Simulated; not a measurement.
# BaCuAgS2 (built on the sites of a database entry of BaAg2S2), mode at q = (0, -0.5, 0) of 30.8i cm⁻¹, pattern of space group no. 7: energy from the parent against largest atomic shift, fitted and tested on a withheld row

System: BaCuAgS2 (built on the sites of a database entry of BaAg2S2), mode at q = (0, -0.5, 0) of 30.8i cm⁻¹, pattern of space group no. 7, 2 Ba, 2 Ag, 2 Cu and 4 S in the cell. Cell as run: a = 4.173, b = 7.039, c = 7.228 Å, angles 90.0, 90.0, 90.0°, 10 atoms. From the study “What BaCuAgS2 (built on the sites of a database entry of BaAg2S2) distorts into”.

Method: DFT PBEsol, scalar-relativistic, plane waves, PAW. Settings shared by all rows: cutoff 420 eV. How so shallow a well moves with the k mesh was not tested. Each path keeps the symmetry of its pattern, so a lower phase may lie along a pattern not tried. Spin-orbit coupling is left out, which can matter for the heavy elements here. The starting cell was built on a prototype and not taken from a measurement, so the phase need not exist.

The table, with one value held back:

| largest atomic shift (Å) | energy from the parent (meV/atom) |
| --- | --- |
| 0 | 0.000 |
| 0.04 | -0.041 |
| 0.08 | -0.136 |
| 0.14 | -0.199 |
| 0.22 | ? |
| 0.32 | 6.061 |

**Question.** Fit the rows given and predict the energy from the parent at largest atomic shift = 0.22 Å.

**Law.** Measured from the parent, where it is zero, the energy is expanded in even powers of the amplitude, as for a mode whose two signs are alike. In symbols, E = c2 u² + c4 u⁴ + c6 u⁶, with energy from the parent in meV/atom.

**Fit.** Least squares on 4 rows gives c2 = -26.6773, c4 = 844.203 and c6 = -55.2762.

| largest atomic shift (Å) | computed | fit | computed − fit |
| --- | --- | --- | --- |
| 0.04 | -0.041 | -0.0405 | -0.0005 |
| 0.08 | -0.136 | -0.1362 | 0.0002 |
| 0.14 | -0.199 | -0.1990 | 0.0000 |
| 0.32 | 6.061 | 6.0610 | 0.0000 |

The quadratic term is negative, so the parent is unstable along this mode; the fit's minimum lies at u = 0.126 Å, 0.211 meV/atom down.

**Prediction.** At largest atomic shift = 0.22 Å the law predicts 0.6801 meV/atom. The computed value is 0.682 meV/atom, 0.0019 above the prediction. The row lies between fitted rows, so this is an interpolation.

Measured cost of this study's runs, whether or not they are used above (PBEsol, BaCuAgS2, cutoff 420 eV), all on 8 threads of Arm Neoverse V2, shared host:

| run | atoms | k-mesh | q-mesh | runs | wall time |
| --- | --- | --- | --- | --- | --- |
| SCF | 5 | 6×6×4 | – | 1 | 2.2 s |
| cell relaxation | 5 | 6×6×4 | – | 3 | 4.6 to 8.6 s each |
| DFPT phonons | 5 | 6×6×4 | – | 1 | 1.9 min |
| DFPT phonons | 5 | 6×6×4 | 2×2×1 | 1 | 88 s |
| SCF | 10 | 6×4×4 | – | 6 | 9.1 to 13 s each |

[Hosts, paths, dates, database ids (printed as entryN), source tags and the programs' standing remarks are cut or masked in the printed files.]
